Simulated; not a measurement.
### Li2CoCl2F2: relaxing a made-up structure

It takes space group Cmmm (No. 65, orthorhombic). The conventional cell has a = 6.323 Å, b = 9.784 Å, c = 3.147 Å, α = 90.00°, β = 90.00°, γ = 90.00°. Nearest to Co lie 2 F at 2.12 Å and 4 Cl at 2.30 Å. Cl has 2 Co at 2.30 Å and 2 Li at 2.45 Å nearest. Nearest to F lie 1 Co at 2.12 Å and 4 Li at 2.25 Å. Li has 4 F at 2.25 Å and 2 Cl at 2.45 Å nearest. Farther neighbours and most contacts between anions are not listed.

- method: DFT, PBEsol, plane-wave PAW, files of the set soft_1, scalar-relativistic, ferromagnetic start, cell and ions relaxed at zero pressure; PAW set soft_1 (and 1 further level or step)
- program: unnamed code
- settings of one run: cutoff 420 eV, 5×5×8 k-mesh, Fermi-Dirac occupations, smearing width 0.05 eV, collinear spin, PAW set soft 1, starting moments 2 0 0 0 0 0 0 μB
- cost: 2 runs, 100 s in all on 4 threads of Arm Neoverse V1, shared host (the runs of this entry)
- notes: The run is spin-polarised, with a total moment of 2.91 μB a cell (absolute 2.95). Bands cross the Fermi level, so it is a metal or semimetal at this level. Semilocal functionals can close a small real gap, so this isn’t settled for compounds with anions.
- space group, relaxed: Cmmm
- conventional cell: a = 6.323, b = 9.784, c = 3.147 Å; α = 90.0°, β = 90.0°, γ = 90.0°
- volume per atom: 13.90 Å³ (guess 13.78)
- total moment: 2.91 μB in the cell of 7 atoms

Li2CoCl2F2 relaxes to Cmmm with a = 6.323, b = 9.784 and c = 3.147 Å. The guessed volume was near the relaxed one.

[Hosts, paths, dates, database ids (printed as entryN), source tags and the programs' standing remarks are cut or masked in the printed files.]
